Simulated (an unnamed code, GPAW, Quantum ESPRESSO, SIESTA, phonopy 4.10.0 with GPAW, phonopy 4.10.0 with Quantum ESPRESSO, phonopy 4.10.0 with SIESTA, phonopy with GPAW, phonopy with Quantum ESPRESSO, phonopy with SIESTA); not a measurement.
**Na3SeI (Pm-3m): frozen phonons in the unit cell**

Is this structure of Na3SeI (Pm-3m) stable at the zone centre, and do the programs agree?

Main program and level: Quantum ESPRESSO 7.5; DFT PBE, scalar-relativistic, plane waves, JTH PAW pseudopotentials (first level).

Report form: the programs' logs are mostly left out.

The structure was built from a prototype and need not be the compound's stable phase.

**1. The structure**

The structure is cubic, space group Pm-3m (No. 221). Conventional cell: a = 5.700 Å, b = 5.700 Å, c = 5.700 Å, α = 90.00°, β = 90.00°, γ = 90.00°. Nearest to I lie 12 Na at 4.03 Å. Nearest to Se lie 6 Na at 2.85 Å. Nearest to Na lie 2 Se at 2.85 Å. Farther neighbours and most contacts between anions are not listed.

**2. A probe with smearing**

A cheap run with smearing and empty bands tells whether the crystal has a gap, which sets the smearing width and the k meshes later on.

This step: DFT PBE, scalar-relativistic, plane waves, PAW; PAW set soft_1 (unnamed code).

File input.yaml:

```yaml
crystal:
  lattice:
    - [5.7, 0.0, 0.0]
    - [0.0, 5.7, 0.0]
    - [0.0, 0.0, 5.7]
  atoms:
    - { symbol: I, position: [0.0, 0.0, 0.0] }
    - { symbol: Se, position: [0.5, 0.5, 0.5] }
    - { symbol: Na, position: [0.5, 0.5, 0.0] }
    - { symbol: Na, position: [0.5, 0.0, 0.5] }
    - { symbol: Na, position: [0.0, 0.5, 0.5] }
kpoints:
  mp_grid: { grid: [4, 4, 4] }
hamiltonian:
  xc: pbe
  pseudopotentials: { kind: paw, paw: { folder: soft_1 } }
scf:
  occupations: { method: gaussian, width: 0.1 }
output:
  forces: true
  stress: true
  eigenvalues: true
```

Launch:

```sh
> dft run input.yaml --threads 4 --pin off --max-ram 9216MiB --backend cpu --events-out ev --progress --plain --runs-dir out
```

Run time: 2.1 s. Hardware: 4 threads of Arm Neoverse V1, shared host; peak memory 0.48 GiB; 6.1 s of CPU time.

Numbers from this step:

| Item | Value |
| --- | --- |
| pressure | -1.333 GPa |
| gap on the k-mesh | 2.147 eV |
| volume per atom | 37.04 Å³ |

A gap of 2.1 eV opens on this mesh, so the crystal is taken as an insulator; the start stands at -1.3 GPa.

**3. The level's own cell, Quantum ESPRESSO PBE**

A level has its own equilibrium cell, which is sought here; levels that aren't relaxed below take the first one's cell. Plane waves with JTH PAW potentials: the basis doesn't move with the atoms and converges with the cutoff.

This step: DFT PBE, scalar-relativistic, plane waves, JTH PAW pseudopotentials (Quantum ESPRESSO 7.5).

File relax.py:

```python
import os
import numpy as np
from ase.io import read, write
from ase.calculators.espresso import Espresso, EspressoProfile
from ase.constraints import FixSymmetry
from ase.optimize import BFGS
from ase.filters import FrechetCellFilter

def calculator(label):
    return Espresso(profile=EspressoProfile(command='mpirun -n 4 pw.x -nk 4', pseudo_dir=os.path.abspath('pseudo')), directory=label,
                    pseudopotentials={'I': 'I.upf', 'Se': 'Se.upf', 'Na': 'Na.upf'}, kpts=(4, 4, 4),
                    input_data=dict(ecutwfc=68.0, ecutrho=340.0, occupations='smearing', smearing='gaussian', degauss=0.002, conv_thr=1e-10,
                                    mixing_beta=0.7, electron_maxstep=200, tprnfor=True, tstress=True, disk_io='none'))

atoms = read('POSCAR')
atoms.set_constraint(FixSymmetry(atoms, symprec=1e-3))
atoms.calc = calculator('relax')
opt = BFGS(FrechetCellFilter(atoms), trajectory='relax.traj')
if not opt.run(fmax=0.002, steps=80):
    raise RuntimeError('relaxation not converged')
print('cell', atoms.cell.cellpar().round(4), 'volume per atom', round(atoms.get_volume() / len(atoms), 4))
```

File POSCAR:

```
I  Se Na
 1.0000000000000000
     5.7000000000000002    0.0000000000000000    0.0000000000000000
     0.0000000000000000    5.7000000000000002    0.0000000000000000
     0.0000000000000000    0.0000000000000000    5.7000000000000002
 I   Se  Na 
   1   1   3
Direct
  0.0000000000000000  0.0000000000000000  0.0000000000000000
  0.5000000000000000  0.5000000000000000  0.5000000000000000
  0.5000000000000000  0.5000000000000000  0.0000000000000000
  0.5000000000000000  0.0000000000000000  0.5000000000000000
  0.0000000000000000  0.5000000000000000  0.5000000000000000
```

Launch:

```sh
> python relax.py
```

The steps of the relaxation:

```csv
step,energy less that of the first step (eV),volume (Å³)
1,0.0000,185.19
2,-0.0031,184.76
3,-0.0692,168.24
4,-0.0693,169.23
5,-0.0692,169.11
```

```csv
"conventional cell, symmetrised",before,after,change
a (Å),5.700,5.530,-3.0 %
b (Å),5.700,5.530,-3.0 %
c (Å),5.700,5.530,-3.0 %
volume (Å³/atom),37.04,33.82,-8.7 %
```

The relaxed structure:

```
I Se Na
1.0
     5.53000    0.00000    0.00000
     0.00000    5.53000    0.00000
     0.00000    0.00000    5.53000
I Se Na
1 1 3
Direct
  0.00000 0.00000 0.00000
  0.50000 0.50000 0.50000
  0.50000 0.50000 0.00000
  0.50000 0.00000 0.50000
  0.00000 0.50000 0.50000
```

Numbers from this step:

| Item | Value |
| --- | --- |
| volume per atom | 33.82 Å³ |

The cutoff is raised for this step, since the stress converges more slowly than the forces and a low one would shrink the cell.

**4. Displaced cells, Quantum ESPRESSO PBE (own cell)**

At the zone centre all cells move alike, so single atoms of the unit cell are moved, by 0.02 Å along the few directions that symmetry leaves unlike.

File forces.py:

```python
import os
import numpy as np
from ase.io import read, write
from ase.calculators.espresso import Espresso, EspressoProfile
from glob import glob

def calculator(label):
    return Espresso(profile=EspressoProfile(command='mpirun -n 4 pw.x -nk 4', pseudo_dir=os.path.abspath('pseudo')), directory=label,
                    pseudopotentials={'I': 'I.upf', 'Se': 'Se.upf', 'Na': 'Na.upf'}, kpts=(4, 4, 4),
                    input_data=dict(ecutwfc=50.0, ecutrho=250.0, occupations='smearing', smearing='gaussian', degauss=0.002, conv_thr=1e-10,
                                    mixing_beta=0.7, electron_maxstep=200, tprnfor=True, tstress=False, disk_io='none'))

forces = []
for name in sorted(glob('POSCAR-*')):
    atoms = read(name, format='vasp')
    atoms.calc = calculator(name.replace('POSCAR', 'disp'))
    forces.append(atoms.get_forces())
    print(name, 'energy', round(atoms.get_potential_energy(), 6), 'eV  largest force', round(float(abs(forces[-1]).max()), 5), 'eV/A', flush=True)
np.save('forces.npy', np.array(forces))
```

File POSCAR:

```
I  Se Na
 1.0000000000000000
     5.5300017000000032    0.0000000000000000    0.0000000000000000
     0.0000000000000000    5.5300017000000032    0.0000000000000000
     0.0000000000000000    0.0000000000000000    5.5300017000000032
 I   Se  Na 
   1   1   3
Direct
  0.0000000000000000  0.0000000000000000  0.0000000000000000
  0.5000000000000000  0.5000000000000000  0.5000000000000000
  0.5000000000000000  0.5000000000000000  0.0000000000000000
  0.5000000000000000  0.0000000000000000  0.5000000000000000
  0.0000000000000000  0.5000000000000000  0.5000000000000000
```

File displace.py:

```python
import phonopy
from phonopy.interface.calculator import read_crystal_structure, write_supercells_with_displacements

cell, info = read_crystal_structure('POSCAR', interface_mode='vasp')
ph = phonopy.Phonopy(cell, supercell_matrix=[1, 1, 1], primitive_matrix='P')
ph.generate_displacements(distance=0.02)
write_supercells_with_displacements('vasp', ph.supercell, ph.supercells_with_displacements)
ph.save('phonopy_disp.yaml')
print(len(ph.supercells_with_displacements), 'displaced supercells of', len(ph.supercell), 'atoms')
```

Launch:

```sh
> python displace.py
> python forces.py
```

The largest force components lie between 0.011 and 0.096 eV/Å. The forces are taken at 50 Ry, well under the cutoff of the relaxation, so they carry a larger basis error.

**5. From forces to phonons, Quantum ESPRESSO PBE (own cell)**

Forces over shifts give the constants, symmetry fills in the rest, and the drift of the forces is removed so that the acoustic modes vanish at Γ.

File phonons.py:

```python
import numpy as np
import phonopy

ph = phonopy.load('phonopy_disp.yaml', produce_fc=False, is_nac=False)
f = np.load('forces.npy')
ph.forces = f - f.mean(axis=1, keepdims=True)
ph.produce_force_constants()
ph.symmetrize_force_constants()
ph.run_qpoints([[0, 0, 0]])
print('THz', np.round(ph.qpoints.frequencies[0], 3))
ph.set_irreps([0, 0, 0], degeneracy_tolerance=0.05)
ph.show_irreps()
```

Launch:

```sh
> python phonons.py
```

Worked out from the results:

```yaml
highest_optical_zone_centre_mode_no_lo_to_term: 265.6 cm⁻¹
lowest_optical_zone_centre_mode: -30.47 cm⁻¹
```

No LO-TO term; unit eigenvectors of the mass-weighted matrix. The modes at Γ (shares of kinetic energy by element, %) (negative means imaginary):

```csv
mode,frequency (cm⁻¹),I %,Se %,Na %
1,-30.5,45,6,50
2,-30.5,45,6,50
3,-30.5,45,6,50
4,0.0,46,29,25
5,0.0,46,29,25
6,0.0,46,29,25
7,88.4,0,0,100
8,88.4,0,0,100
9,88.4,0,0,100
10,89.8,9,47,44
11,89.8,9,47,44
12,89.8,9,47,44
13,265.6,0,18,82
14,265.6,0,18,82
15,265.6,0,18,82
```

Displacements in mode 2 (-30.5 cm⁻¹), the largest set to 1:
```
I1   0.59  0.00  0.00
Se2 -0.26  0.00  0.00
Na3 -1.00  0.00  0.00
Na4 -1.00  0.00  0.00
Na5 -0.35  0.00  0.00
```

Displacements in mode 7 (88.4 cm⁻¹), the largest set to 1:
```
I1   0.00  0.00  0.00
Se2  0.00  0.00  0.00
Na3  0.36 -0.11  0.00
Na4 -0.36  0.00  1.00
Na5  0.00  0.11 -1.00
```

The lowest optical mode at Γ is imaginary, 30i cm⁻¹.

**6. Forces on displaced atoms, GPAW PBE**

Plane waves don't move with the atoms and converge with the cutoff; the PAW setups add fixed atomic parts.

This step: DFT PBE, scalar-relativistic, plane waves, GPAW PAW setups (GPAW 26.7.0).

File forces.py:

```python
import os
import numpy as np
from ase.io import read, write
from gpaw import GPAW, PW, FermiDirac
from glob import glob
from ase.parallel import parprint, world

def calculator(label):
    return GPAW(mode=PW(650), xc='PBE', kpts={'size': (4, 4, 4), 'gamma': True}, occupations=FermiDirac(0.01),
                convergence={'forces': 1e-4, 'density': 1e-7}, maxiter=200, txt=label + '.txt')

forces = []
for name in sorted(glob('POSCAR-*')):
    atoms = read(name, format='vasp')
    atoms.calc = calculator(name.replace('POSCAR', 'disp'))
    forces.append(atoms.get_forces())
    parprint(name, 'energy', round(atoms.get_potential_energy(), 6), 'eV  largest force', round(float(abs(forces[-1]).max()), 5), 'eV/A', flush=True)
if world.rank == 0:
    np.save('forces.npy', np.array(forces))
```

POSCAR is that of step 4.

displace.py is that of step 4.

Launch:

```sh
> python displace.py
> mpirun -n 4 gpaw python forces.py
```

Worked out from the results:

```
net force left over, by displaced cell : 0, 0, 2.00e-5 eV/Å
```

The largest force components lie between 0.011 and 0.093 eV/Å.

**7. Force constants by phonopy, GPAW PBE**

phonons.py is that of step 5.

Launch:

```sh
> python phonons.py
```

Numbers from this step:

```yaml
highest_optical_zone_centre_mode_no_lo_to_term: 260.4 cm⁻¹
lowest_optical_zone_centre_mode: -41.87 cm⁻¹
```

No LO-TO term; unit eigenvectors of the mass-weighted matrix. The modes at Γ (shares of kinetic energy by element, %) (negative means imaginary):

```csv
mode,frequency (cm⁻¹),symmetry,I %,Se %,Na %
1,-41.9,T1u,38,2,60
2,-41.9,T1u,38,2,60
3,-41.9,T1u,38,2,60
4,-24.5,T2u,0,0,100
5,-24.5,T2u,0,0,100
6,-24.5,T2u,0,0,100
7,0.0,T1u,46,29,25
8,0.0,T1u,46,29,25
9,0.0,T1u,46,29,25
10,77.3,T1u,16,50,34
11,77.3,T1u,16,50,34
12,77.3,T1u,16,50,34
13,260.4,T1u,0,19,81
14,260.4,T1u,0,19,81
15,260.4,T1u,0,19,81
```

Displacements in mode 1 (-41.9 cm⁻¹), the largest set to 1:
```
I1   0.00  0.06  0.48
Se2  0.00 -0.02 -0.14
Na3  0.00 -0.12 -0.21
Na4  0.00 -0.02 -1.00
Na5  0.00 -0.12 -1.00
```

Displacements in mode 13 (260.4 cm⁻¹), the largest set to 1:
```
I1   0.00  0.00  0.00
Se2 -0.26  0.00  0.00
Na3 -0.04  0.00  0.00
Na4 -0.04  0.00  0.00
Na5  1.00  0.00  0.00
```

The highest optical mode goes from 266 cm⁻¹ in the first level to 260 cm⁻¹ in the same cell.

**8. Side by side: Quantum ESPRESSO PBE JTH PAW 50 (own cell) and GPAW PBE 650**

Modes are matched by rank at each shared wavevector, so modes of unlike symmetry can be paired where their order differs.

Numbers from this step:

```
root-mean-square difference : 57.14 cm⁻¹
largest difference          : 112.9 cm⁻¹
```

Mode numbers are those of the first run; the acoustic modes at Γ are left out. Frequencies side by side, by row:

```csv
q (reciprocal lattice),mode,Quantum ESPRESSO PBE JTH PAW 50 (own cell) (cm⁻¹),GPAW PBE 650 (cm⁻¹)
0 0 0,1,-30.47,-41.87
0 0 0,2,-30.47,-41.87
0 0 0,3,-30.47,-41.87
0 0 0,7,88.44,-24.47
0 0 0,8,88.44,-24.47
0 0 0,9,88.44,-24.47
0 0 0,10,89.77,77.29
0 0 0,11,89.77,77.29
0 0 0,12,89.77,77.29
0 0 0,13,265.6,260.4
0 0 0,14,265.6,260.4
0 0 0,15,265.6,260.4
```

The largest difference on the solved modes is 112.9 cm⁻¹, 43 % of the first level's highest frequency, between 88 and 24i cm⁻¹ as paired by rank.

**9. Displaced cells, SIESTA PBE TZP**

Strictly confined atomic orbitals (TZP) keep the basis small; forces then carry an error of the basis and a ripple from the real-space grid.

This step: DFT PBE, numerical atomic orbitals (TZP), PseudoDojo norm-conserving pseudopotentials converted to PSML (SIESTA 5.4.2).

File forces.py:

```python
import os
import numpy as np
from ase.io import read, write
from ase.units import Rydberg
from ase.calculators.siesta import Siesta
from ase.calculators.siesta.parameters import Species
from glob import glob

def calculator(label):
    return Siesta(label='siesta', directory=label, command='mpirun -n 4 siesta < PREFIX.fdf > PREFIX.out', xc='PBE', basis_set='TZP',
                  energy_shift=0.005 * Rydberg, mesh_cutoff=800 * Rydberg, spin='non-polarized', pseudo_path=os.path.abspath('pseudo'), symlink_pseudos=True,
                  species=[Species(symbol=e, basis_set='TZP', pseudopotential=e + '.psml') for e in ['I', 'Se', 'Na']],
                  fdf_arguments={'kgrid.MonkhorstPack': ['4 0 0 0.0', '0 4 0 0.0', '0 0 4 0.0'], 'SCF.DM.Tolerance': 1e-6, 'MaxSCFIterations': 200, 'SCF.MustConverge': True,
                                 'ElectronicTemperature': '0.01 eV', 'SCF.Mixer.Weight': 0.2, 'SCF.Mixer.History': 8, 'Diag.ParallelOverK': True,
                                 'Grid.CellSampling': ['0.5 0.5 0.0', '0.5 0.0 0.5', '0.0 0.5 0.5']})

forces = []
for name in sorted(glob('POSCAR-*')):
    atoms = read(name, format='vasp')
    atoms.calc = calculator(name.replace('POSCAR', 'disp'))
    forces.append(atoms.get_forces())
    print(name, 'energy', round(atoms.get_potential_energy(), 6), 'eV  largest force', round(float(abs(forces[-1]).max()), 5), 'eV/A', flush=True)
np.save('forces.npy', np.array(forces))
```

POSCAR is that of step 6.

displace.py is that of step 6.

Launch:

```sh
> python displace.py
> python forces.py
```

Worked out from the results:

```
net force left over, by displaced cell : 5.00e-5, 2.00e-5, 4.00e-5 eV/Å
```

The largest force components lie between 0.011 and 0.099 eV/Å.

**10. From forces to phonons, SIESTA PBE TZP**

phonons.py is that of step 7.

Launch:

```sh
> python phonons.py
```

Worked out from the results:

- highest optical zone-centre mode (no LO-TO term): 273.8 cm⁻¹
- lowest optical zone-centre mode: -32.07 cm⁻¹

No LO-TO term; unit eigenvectors of the mass-weighted matrix. The modes at Γ (shares of kinetic energy by element, %) (negative means imaginary):

```csv
mode,frequency (cm⁻¹),symmetry,I %,Se %,Na %
1,-32.1,T2u,0,0,100
2,-32.1,T2u,0,0,100
3,-32.1,T2u,0,0,100
4,-23.4,T1u,40,3,57
5,-23.4,T1u,40,3,57
6,-23.4,T1u,40,3,57
7,0.0,T1u,46,29,25
8,0.0,T1u,46,29,25
9,0.0,T1u,46,29,25
10,77.8,T1u,14,50,37
11,77.8,T1u,14,50,37
12,77.8,T1u,14,50,37
13,273.8,T1u,0,19,81
14,273.8,T1u,0,19,81
15,273.8,T1u,0,19,81
```

The highest optical mode goes from 266 cm⁻¹ in the first level to 274 cm⁻¹ in the same cell.

**11. The two compared: Quantum ESPRESSO PBE JTH PAW 50 (own cell) and SIESTA PBE TZP**

Modes are paired by rank here, not by symmetry.

Worked out from the results:

* root-mean-square difference: 56.39 cm⁻¹
* largest difference: 111.8 cm⁻¹

Mode numbers are those of the first run; the acoustic modes at Γ are left out. Frequencies side by side, by row:

```csv
q (reciprocal lattice),mode,Quantum ESPRESSO PBE JTH PAW 50 (own cell) (cm⁻¹),SIESTA PBE TZP (cm⁻¹)
0 0 0,1,-30.47,-32.07
0 0 0,2,-30.47,-32.07
0 0 0,3,-30.47,-32.07
0 0 0,7,88.44,-23.4
0 0 0,8,88.44,-23.4
0 0 0,9,88.44,-23.4
0 0 0,10,89.77,77.83
0 0 0,11,89.77,77.83
0 0 0,12,89.77,77.83
0 0 0,13,265.6,273.8
0 0 0,14,265.6,273.8
0 0 0,15,265.6,273.8
```

The largest difference on the solved modes is 111.8 cm⁻¹, 42 % of the first level's highest frequency, between 88 and 23i cm⁻¹ as paired by rank.

**12. The ladder**

Results are set side by side.

Optical modes at the zone centre, no LO-TO term. Levels:

```csv
level,volume (Å³/atom),highest (cm⁻¹),median (cm⁻¹),lowest optical (cm⁻¹),imaginary modes
Quantum ESPRESSO PBE JTH PAW 50 (own cell),33.82,265.6,89.1,-30.5,3
GPAW PBE 650,33.82,260.4,26.4,-41.9,6
SIESTA PBE TZP,33.82,273.8,27.2,-32.1,6
```

The highest mode spans 260.4 to 273.8 cm⁻¹ over the rows.

**13. Summary of results**

```yaml
space_group_after_relaxation: Pm-3m
highest_and_lowest_optical_mode_quantum_espresso_pbe_jth_paw_50_own_cell: 266 and -30 cm⁻¹
highest_and_lowest_optical_mode_gpaw_pbe_650: 260 and -42 cm⁻¹
highest_and_lowest_optical_mode_siesta_pbe_tzp: 274 and -32 cm⁻¹
highest_optical_zone_centre_mode_no_lo_to_term_first_level: 265.6 cm⁻¹
```

**Reading.** With Quantum ESPRESSO PBE the optical modes of Na3SeI at the zone centre run from 30i to 266 cm⁻¹, so the structure is a saddle point at this level. Without the LO-TO term the highest polar mode is the transverse one. In the first level's cell, SIESTA PBE TZP misses Quantum ESPRESSO PBE JTH PAW 50 by 21 %, and GPAW PBE 650, the farthest, misses it by 22 % of its highest frequency (root mean square). GPAW PBE 650 and SIESTA PBE TZP stand 3.1 % apart by the same measure, nearer to each other than either is to the first. Imaginary modes count as negative numbers here; near zero a small change of the force constants moves a frequency far, so these shares overstate differences in soft modes and another measure could rank the levels otherwise. Where modes are paired by rank, a crossing of modes can hide larger changes than these shares show. Every level has imaginary modes at the zone centre, so this structure is a saddle point. No LO-TO term was added to the displaced-cell results, so polar modes near Γ lack their splitting. These are harmonic frequencies at zero temperature: anharmonic shifts and linewidths and thermal expansion are left out. Spin-orbit coupling is left out, which can matter for the heavy elements here. The structure is a hypothetical one, built on a prototype.

[Host names and launcher messages were left out of these logs when they were recorded.]

[Logs are printed without paths, hosts, clocks, repeated set-up lines and the standing remarks that a program may print on its own settings, such as how far it seeks lower states.]

[Hosts, paths, dates, database ids (printed as entryN), source tags and the programs' standing remarks are cut or masked in the printed files.]
